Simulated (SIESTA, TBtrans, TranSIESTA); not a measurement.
**4 layers of MgO(001) between Pt(100) leads (relaxed at zero bias, lead layers held): electron transport**

Aim: how much does the transmission of 4 layers of MgO(001) between Pt(100) leads (relaxed at zero bias, lead layers held) hang on the level of theory, and what does each level cost? The current runs along the third cell vector; the first and last atoms are layers of the leads.

Method: PBE, numerical atomic orbitals (DZP), PseudoDojo norm-conserving files converted to PSML; other levels are named step by step, in the first sound run; inputs show where later runs differ, in SIESTA 5.4.2, TranSIESTA 5.4.2 and TBtrans 5.4.2.

## (1) The starting structure

The cell holds 20 atoms: 12 Pt, 4 O and 4 Mg. Its edges and angles: a = 2.807 Å, b = 2.807 Å, c = 32.475 Å, α = 90.0°, β = 90.0°, γ = 90.0°. Regions: left electrode layer, 4 atoms (4 Pt); scattering region, 12 atoms (4 Pt, 4 O and 4 Mg); right electrode layer, 4 atoms (4 Pt). The structure's axis is c.

## (2) Relaxation with the leads held

Contact distances set the coupling to the leads, so they are relaxed before any transport step; the lead layers are held so that they stay copies of the electrode cell.

RELAX.fdf reads:

```
SystemLabel RELAX
NumberOfAtoms 20
NumberOfSpecies 3
%block ChemicalSpeciesLabel
  1 78 Pt
  2 8 O
  3 12 Mg
%endblock ChemicalSpeciesLabel
LatticeConstant 1.0 Ang
%block LatticeVectors
  2.807214 0.000000 0.000000
  0.000000 2.807214 0.000000
  0.000000 0.000000 32.475000
%endblock LatticeVectors
AtomicCoordinatesFormat Ang
%block AtomicCoordinatesAndAtomicSpecies
  0.000000 0.000000 0.992500 1
  1.403607 1.403607 2.977500 1
  0.000000 0.000000 4.962500 1
  1.403607 1.403607 6.947500 1
  0.000000 0.000000 8.932500 1
  1.403607 1.403607 10.917500 1
  1.403607 1.403607 12.967500 2
  0.000000 0.000000 12.967500 3
  0.000000 0.000000 15.147500 2
  1.403607 1.403607 15.147500 3
  1.403607 1.403607 17.327500 2
  0.000000 0.000000 17.327500 3
  0.000000 0.000000 19.507500 2
  1.403607 1.403607 19.507500 3
  0.000000 0.000000 21.557500 1
  1.403607 1.403607 23.542500 1
  0.000000 0.000000 25.527500 1
  1.403607 1.403607 27.512500 1
  0.000000 0.000000 29.497500 1
  1.403607 1.403607 31.482500 1
%endblock AtomicCoordinatesAndAtomicSpecies
XC.Functional GGA
XC.Authors PBE
PAO.BasisSize DZP
PAO.EnergyShift 0.01 Ry
PAO.SplitNorm 0.15
Mesh.Cutoff 250 Ry
ElectronicTemperature 800 K
Spin non-polarized
MaxSCFIterations 70
SCF.MustConverge true
SCF.DM.Tolerance 0.001
SCF.H.Tolerance 0.01 eV
SCF.Mixer.Method Pulay
SCF.Mixer.Weight 0.05
SCF.Mixer.History 10
WriteMullikenPop 1
%block kgrid.MonkhorstPack
  6 0 0 0.0
  0 6 0 0.0
  0 0 2 0.0
%endblock kgrid.MonkhorstPack
Diag.ParallelOverK true
MD.TypeOfRun Broyden
MD.Steps 16
MD.MaxForceTol 0.08 eV/Ang
MD.MaxDispl 0.15 Ang
Geometry.Must.Converge false
WriteForces true
WriteMDXmol true
%block Geometry.Constraints
  atom [1 -- 4]
  atom [17 -- 20]
%endblock Geometry.Constraints
```

Command:

```
$ OMP_NUM_THREADS=1 mpirun -n 4 siesta RELAX.fdf > relax.out
```

The program printed:

```text
[set-up: chosen lines alone; mixer, timer, moment and ruler lines and repeats of a warning are left out throughout]
                           *  WELCOME TO SIESTA  *
reinit: Reading from file RELAX.fdf
reinit: System Label: RELAX
Semicore shell(s) with  8 electrons included in the valence for Pt
Semicore shell(s) with  8 electrons included in the valence for Mg
%block PAO.Basis                 # Define Basis set
# WARNING: This information might be incomplete!
Pt                    5                    # Species label, number of l-shells
 n=5   0   1                         # n, l, Nzeta
   2.496
   1.000
 n=6   0   2                         # n, l, Nzeta
   6.393      4.658
   1.000      1.000
 n=5   1   1                         # n, l, Nzeta
   2.949
   1.000
 n=6   1   1                         # n, l, Nzeta
   6.393
   1.000
 n=5   2   2                         # n, l, Nzeta
   4.859      3.270
   1.000      1.000
O                     2                    # Species label, number of l-shells
 n=2   0   2                         # n, l, Nzeta
   3.532      2.299
   1.000      1.000
 n=2   1   2 P   1                   # n, l, Nzeta, Polarization, NzetaPol
   4.300      2.782
   1.000      1.000
Mg                    4                    # Species label, number of l-shells
 n=2   0   1                         # n, l, Nzeta
   2.332
   1.000
 n=3   0   2                         # n, l, Nzeta
   7.124      5.248
   1.000      1.000
 n=2   1   1                         # n, l, Nzeta
   2.593
   1.000
 n=3   1   1                         # n, l, Nzeta
   7.124
   1.000
%endblock PAO.Basis
siesta: System type = bulk
initatomlists: Number of atoms, orbitals, and projectors:     20   316   468
redata: Spin configuration                          = none
redata: Mesh Cutoff                                 =   250.0000 Ry
redata: Max. number of SCF Iter                     =       70
Total number of electrons:   280.000000
siesta: k-grid: Number of k-points = 46
  [ 1 -- 4 ]
  [ 17 -- 20 ]
                        Begin Broyden opt. move =      0
Attempting to read DM from file... Failed...
InitMesh: MESH = 30 x 30 x 320 = 288000
InitMesh: Mesh cutoff (required, used) =   250.000   268.351 Ry
[...]
iscf     Eharris(eV)        E_KS(eV)     FreeEng(eV)     dDmax    Ef(eV) dHmax(eV)
   scf:    1   -50243.237870   -50690.723033   -50690.981322  1.294998  0.329067120.472854
   scf:    2   -38005.701493   -47028.012858   -47028.132122  1.557249 -0.537596524.009717
   scf:    3   -48853.309695   -50693.974931   -50694.203561  1.460656 -0.511963137.759146
   scf:    4   -50591.771952   -50830.970197   -50831.238783  0.439341 -0.688334 53.018682
   scf:    5   -50898.254516   -50881.119129   -50881.412212  0.194442 -1.017620 10.331595
   scf:    6   -50743.446048   -50847.008755   -50847.261826  0.404570 -2.081342 67.374636
   scf:    7   -50733.217880   -50867.654106   -50867.961525  0.243581 -2.175904 52.656595
   scf:    8   -50818.941244   -50845.257770   -50845.567188  0.108050 -2.373013 71.478513
   scf:    9   -50847.432606   -50846.440098   -50846.749771  0.004780 -2.371105 70.614881
   scf:   10   -50905.215786   -50880.393334   -50880.709704  0.071568 -2.283560 41.558110
   scf:   11   -50905.247758   -50897.671422   -50898.000252  0.060028 -2.279206 11.693557
   scf:   12   -50899.105425   -50899.151270   -50899.481627  0.024792 -2.286949  1.042830
[... 119 or more further cycles, with the geometry moves between them ...]
   scf:    2    40907.817062   -20351.350442   -20351.542227  9.903027  1.891042**********
   scf:    3   -51512.123709   -50898.097779   -50898.439102  9.895076 -2.853486 11.639878
   scf:    4   -50898.732476   -50898.897541   -50899.239390  0.011793 -2.853355  9.143302
   scf:    5   -50900.055110   -50899.878666   -50900.221566  0.012206 -2.853832  2.595255
   scf:    6   -50899.823469   -50899.869212   -50900.212185  0.004287 -2.853625  2.604493
   scf:    7   -50899.931932   -50899.903241   -50900.246379  0.002019 -2.850546  2.238881
   scf:    8   -50899.860105   -50899.882392   -50900.225457  0.000626 -2.851803  2.586918
   scf:    9   -50899.929394   -50899.906827   -50900.249993  0.001397 -2.848605  2.219390
   scf:   10   -50899.951280   -50899.930288   -50900.273552  0.001507 -2.844824  1.790589
   scf:   11   -50899.988827   -50899.967648   -50900.311120  0.003797 -2.834512  0.711404
   scf:   12   -50899.971917   -50899.974221   -50900.317845  0.002815 -2.826525  0.102186
   scf:   13   -50899.974422   -50899.974402   -50900.318010  0.000612 -2.827013  0.005585
SCF Convergence by DM+H criterion
max |DM_out - DM_in|         :     0.0006115275
max |H_out - H_in|      (eV) :     0.0055848520
SCF cycle converged after 13 iterations
[...]
siesta: E_KS(eV) =           -50899.9744
[...]
Max    0.077680    constrained
[...]
outcoor: Relaxed atomic coordinates (Ang):
[...]
siesta: Final energy (eV):
siesta:  Band Struct. =   -9231.981594
siesta:       Kinetic =   17102.511599
siesta:       Hartree =   12699.736139
siesta:         Edftu =       0.000000
siesta:       Eso     =       0.000000
siesta:    Ext. field =       0.000000
siesta:         Exch. =   -8544.722342
siesta:         Corr. =    -548.147668
siesta:     Bulk bias =       0.000000
siesta:   Exch.-corr. =   -9092.870011
siesta:  Ion-electron =  -44519.172070
siesta:       Ion-ion =  -27090.180060
siesta:       Ekinion =       0.000000
siesta: D3 dispersion =       0.000000
siesta:         Total =  -50899.974402
siesta:         Fermi =      -2.827013
siesta: Atomic forces (eV/Ang):
siesta:      1    0.000000   -0.000000    0.061480
siesta:      2    0.000000    0.000000   -0.043484
siesta:      3    0.000000    0.000000    0.045192
siesta:      4   -0.000000   -0.000000   -0.649097
siesta:      5    0.000000   -0.000000   -0.044589
siesta:      6    0.000000   -0.000000   -0.077659
siesta:      7    0.000000    0.000000    0.056203
siesta:      8    0.000000    0.000000    0.044720
siesta:      9   -0.000000   -0.000001    0.046486
siesta:     10    0.000000    0.000000    0.047228
siesta:     11   -0.000000   -0.000000   -0.046816
siesta:     12   -0.000001    0.000001   -0.046616
siesta:     13   -0.000001    0.000000   -0.060793
siesta:     14    0.000000    0.000000   -0.043435
siesta:     15    0.000000   -0.000000    0.077680
siesta:     16   -0.000000    0.000000    0.044863
siesta:     17    0.000000   -0.000000    0.648653
siesta:     18    0.000000    0.000000   -0.045256
siesta:     19   -0.000000    0.000000    0.043358
siesta:     20   -0.000000   -0.000000   -0.061518
siesta: ----------------------------------------
siesta:    Tot   -0.000001    0.000001   -0.003400
[...]
WARNING: BASIS_ENTHALPY and BASIS_HARRIS_ENTHALPY files are deprecated. They will be removed in future releases.
[...]
Mulliken Atomic Populations:
Atom #   charge [q] valence [e]  Species
     1    -0.000074   18.000074  Pt
     2     0.000737   17.999263  Pt
     3     0.005530   17.994470  Pt
     4    -0.003136   18.003136  Pt
     5    -0.012782   18.012782  Pt
     6     0.027731   17.972269  Pt
     7    -0.946712    6.946712  O
     8     0.927228    9.072772  Mg
     9    -1.081575    7.081575  O
    10     1.083040    8.916960  Mg
    11    -1.081569    7.081569  O
    12     1.083018    8.916982  Mg
    13    -0.946678    6.946678  O
    14     0.927237    9.072763  Mg
    15     0.027727   17.972273  Pt
    16    -0.012785   18.012785  Pt
    17    -0.003150   18.003150  Pt
    18     0.005551   17.994449  Pt
    19     0.000734   17.999266  Pt
    20    -0.000074   18.000074  Pt
--------------------
 Total    -0.000000
[...]
Job completed
Job completed
```

The job ended after 5.4 min (4 MPI ranks of Arm Neoverse V1, shared host; peak memory 0.97 GiB).

Step by step:

```csv
step,energy less that of the first step (eV)
1,0.0000
2,-0.5905
3,-0.6975
4,-0.7533
5,-0.7813
```

The atoms that moved most (Å):

```csv
atom,dx,dy,dz,length
O7,0.000,0.000,0.136,0.136
O13,0.000,0.000,-0.136,0.136
Pt6,0.000,0.000,-0.122,0.122
Pt15,0.000,0.000,0.122,0.122
Pt5,0.000,0.000,-0.084,0.084
Pt16,0.000,0.000,0.084,0.084
Mg12,0.000,0.000,-0.042,0.042
Mg10,0.000,0.000,0.042,0.042
```

The relaxed structure:

```xyz
20
Lattice="2.8072 0.0000 0.0000 0.0000 2.8072 0.0000 0.0000 0.0000 32.4750" Properties=species:S:1:pos:R:3 pbc="T T T"
Pt    0.0000    0.0000    0.9925
Pt    1.4036    1.4036    2.9775
Pt    0.0000    0.0000    4.9625
Pt    1.4036    1.4036    6.9475
Pt    0.0000    0.0000    8.8480
Pt    1.4036    1.4036   10.7953
O     1.4036    1.4036   13.1031
Mg    0.0000    0.0000   12.9830
O     0.0000    0.0000   15.1686
Mg    1.4036    1.4036   15.1899
O     1.4036    1.4036   17.3063
Mg    0.0000    0.0000   17.2850
O     0.0000    0.0000   19.3720
Mg    1.4036    1.4036   19.4919
Pt    0.0000    0.0000   21.6796
Pt    1.4036    1.4036   23.6269
Pt    0.0000    0.0000   25.5275
Pt    1.4036    1.4036   27.5125
Pt    0.0000    0.0000   29.4975
Pt    1.4036    1.4036   31.4825
```

Numbers from this step:

```
free energy                            : -50900.3180 eV
Fermi energy                           : -2.827 eV
orbitals                               : 316
largest force component on a free atom : 0.07768 eV/Å
geometry steps                         : 6
```

The path lists 5 of the run's 6 geometries; the energy of the last one is missing from the table. From the first geometry to the last the energy changes by -0.784 eV.

## (3) The electrode

This step: PBE, numerical atomic orbitals (DZP), PseudoDojo norm-conserving files converted to PSML; periodic bulk run (SIESTA 5.4.2).

System of this step: principal layer of the lead. Symmetry: Fm-3m, No. 225, cubic system. The conventional cell has a = 3.970 Å, b = 3.970 Å, c = 3.970 Å, α = 90.00°, β = 90.00°, γ = 90.00°. Nearest to Pt lie 12 Pt at 2.81 Å.

The half-infinite leads enter through self-energies, which come from the Hamiltonian of one bulk principal layer. This run also gives the lead's Fermi level, to which the junction is matched.

ELEC.fdf reads:

```
SystemLabel ELEC
NumberOfAtoms 4
NumberOfSpecies 3
%block ChemicalSpeciesLabel
  1 78 Pt
  2 8 O
  3 12 Mg
%endblock ChemicalSpeciesLabel
LatticeConstant 1.0 Ang
%block LatticeVectors
  2.807214 0.000000 0.000000
  0.000000 2.807214 0.000000
  0.000000 0.000000 7.940000
%endblock LatticeVectors
AtomicCoordinatesFormat Ang
%block AtomicCoordinatesAndAtomicSpecies
  0.000000 0.000000 0.992500 1
  1.403607 1.403607 2.977500 1
  0.000000 0.000000 4.962500 1
  1.403607 1.403607 6.947500 1
%endblock AtomicCoordinatesAndAtomicSpecies
XC.Functional GGA
XC.Authors PBE
PAO.BasisSize DZP
PAO.EnergyShift 0.01 Ry
PAO.SplitNorm 0.15
Mesh.Cutoff 300 Ry
ElectronicTemperature 300 K
Spin non-polarized
MaxSCFIterations 200
SCF.MustConverge true
SCF.DM.Tolerance 0.0001
SCF.H.Tolerance 0.001 eV
SCF.Mixer.Method Pulay
SCF.Mixer.Weight 0.05
SCF.Mixer.History 10
WriteMullikenPop 1
%block kgrid.MonkhorstPack
  10 0 0 0.0
  0 10 0 0.0
  0 0 12 0.0
%endblock kgrid.MonkhorstPack
Diag.ParallelOverK true
TS.HS.Save true
TS.DE.Save true
```

Command:

```
$ OMP_NUM_THREADS=1 mpirun -n 4 siesta ELEC.fdf > dzp.lead.out
```

The program printed:

```text
[set-up: chosen lines alone; mixer, timer, moment and ruler lines and repeats of a warning are left out throughout]
                           *  WELCOME TO SIESTA  *
reinit: Reading from file ELEC.fdf
reinit: System Label: ELEC
Semicore shell(s) with  8 electrons included in the valence for Pt
Semicore shell(s) with  8 electrons included in the valence for Mg
%block PAO.Basis                 # Define Basis set
# WARNING: This information might be incomplete!
Pt                    5                    # Species label, number of l-shells
 n=5   0   1                         # n, l, Nzeta
   2.496
   1.000
 n=6   0   2                         # n, l, Nzeta
   6.393      4.658
   1.000      1.000
 n=5   1   1                         # n, l, Nzeta
   2.949
   1.000
 n=6   1   1                         # n, l, Nzeta
   6.393
   1.000
 n=5   2   2                         # n, l, Nzeta
   4.859      3.270
   1.000      1.000
O                     2                    # Species label, number of l-shells
 n=2   0   2                         # n, l, Nzeta
   3.532      2.299
   1.000      1.000
 n=2   1   2 P   1                   # n, l, Nzeta, Polarization, NzetaPol
   4.300      2.782
   1.000      1.000
Mg                    4                    # Species label, number of l-shells
 n=2   0   1                         # n, l, Nzeta
   2.332
   1.000
 n=3   0   2                         # n, l, Nzeta
   7.124      5.248
   1.000      1.000
 n=2   1   1                         # n, l, Nzeta
   2.593
   1.000
 n=3   1   1                         # n, l, Nzeta
   7.124
   1.000
%endblock PAO.Basis
siesta: System type = bulk
initatomlists: Number of atoms, orbitals, and projectors:      4    76   128
redata: Spin configuration                          = none
redata: Mesh Cutoff                                 =   300.0000 Ry
redata: Max. number of SCF Iter                     =      200
Total number of electrons:    72.000000
siesta: k-grid: Number of k-points = 660
Attempting to read DM from file... Failed...
InitMesh: MESH = 30 x 30 x 90 = 81000
InitMesh: Mesh cutoff (required, used) =   300.000   315.641 Ry
[...]
iscf     Eharris(eV)        E_KS(eV)     FreeEng(eV)     dDmax    Ef(eV) dHmax(eV)
   scf:    1   -14185.444964   -14201.009646   -14201.024335  1.023516  0.443747  9.494283
   scf:    2   -14204.487270   -14202.774156   -14202.789036  0.077497  0.191435  8.511179
   scf:    3   -14213.136028   -14209.918439   -14209.934255  0.586741 -2.035265  0.084728
   scf:    4   -14209.923016   -14209.921900   -14209.937530  0.010977 -1.990845  0.110233
   scf:    5   -14209.922777   -14209.922405   -14209.938097  0.010422 -2.058619  0.013811
   scf:    6   -14209.922431   -14209.922437   -14209.938103  0.002106 -2.047892  0.018491
   scf:    7   -14209.922445   -14209.922442   -14209.938117  0.000867 -2.054437  0.007057
mix: Pulay -- inversion failed, > SVD [rank/size] 3 / 6
   scf:    8   -14209.922436   -14209.922440   -14209.938121  0.000492 -2.056850  0.000624
   scf:    9   -14209.922440   -14209.922440   -14209.938121  0.000022 -2.056708  0.000338
SCF Convergence by DM+H criterion
max |DM_out - DM_in|         :     0.0000220764
max |H_out - H_in|      (eV) :     0.0003380366
SCF cycle converged after 9 iterations
[...]
siesta: E_KS(eV) =           -14209.9224
[...]
Max    0.003347    constrained
[...]
siesta: Final energy (eV):
siesta:  Band Struct. =   -2335.916984
siesta:       Kinetic =    4050.746366
siesta:       Hartree =    2127.652995
siesta:         Edftu =       0.000000
siesta:       Eso     =       0.000000
siesta:    Ext. field =       0.000000
siesta:         Exch. =   -2427.995053
siesta:         Corr. =    -156.971126
siesta:     Bulk bias =       0.000000
siesta:   Exch.-corr. =   -2584.966179
siesta:  Ion-electron =   -8788.997827
siesta:       Ion-ion =   -9014.357795
siesta:       Ekinion =       0.000000
siesta: D3 dispersion =       0.000000
siesta:         Total =  -14209.922440
siesta:         Fermi =      -2.056708
[...]
WARNING: BASIS_ENTHALPY and BASIS_HARRIS_ENTHALPY files are deprecated. They will be removed in future releases.
[...]
Mulliken Atomic Populations:
Atom #   charge [q] valence [e]  Species
     1     0.000000   18.000000  Pt
     2     0.000000   18.000000  Pt
     3    -0.000000   18.000000  Pt
     4    -0.000000   18.000000  Pt
--------------------
 Total    -0.000000
[...]
Job completed
Job completed
```

Wall time 13 s (4 MPI ranks); peak memory 0.71 GiB.

Numbers from this step:

```
free energy                                    : -14209.9381 eV
Fermi energy                                   : -2.057 eV
orbitals                                       : 76
largest coupling past the next principal layer : 0 eV
```

SIESTA lists orbital radii in bohr. The longest on the lead's atoms, 6.39 bohr, is 3.38 Å, so two such orbitals overlap up to 6.77 Å; the nearest atoms of layers two apart are 10.12 Å apart. The projectors of the pseudopotentials let the Hamiltonian reach a little farther than the overlap.

The open system couples each principal layer to its neighbours alone. The stored Hamiltonian has no element past the next layer.

[end of part 1 of 4]

[Logs are printed without paths, hosts, clocks, repeated set-up lines and the standing remarks that a program may print on its own settings, such as how far it seeks lower states.]

[Hosts, paths, dates, database ids (printed as entryN), source tags and the programs' standing remarks are cut or masked in the printed files.]

[The hand estimate by Mott's formula is printed only where it lies within 25 % of the full integral.]
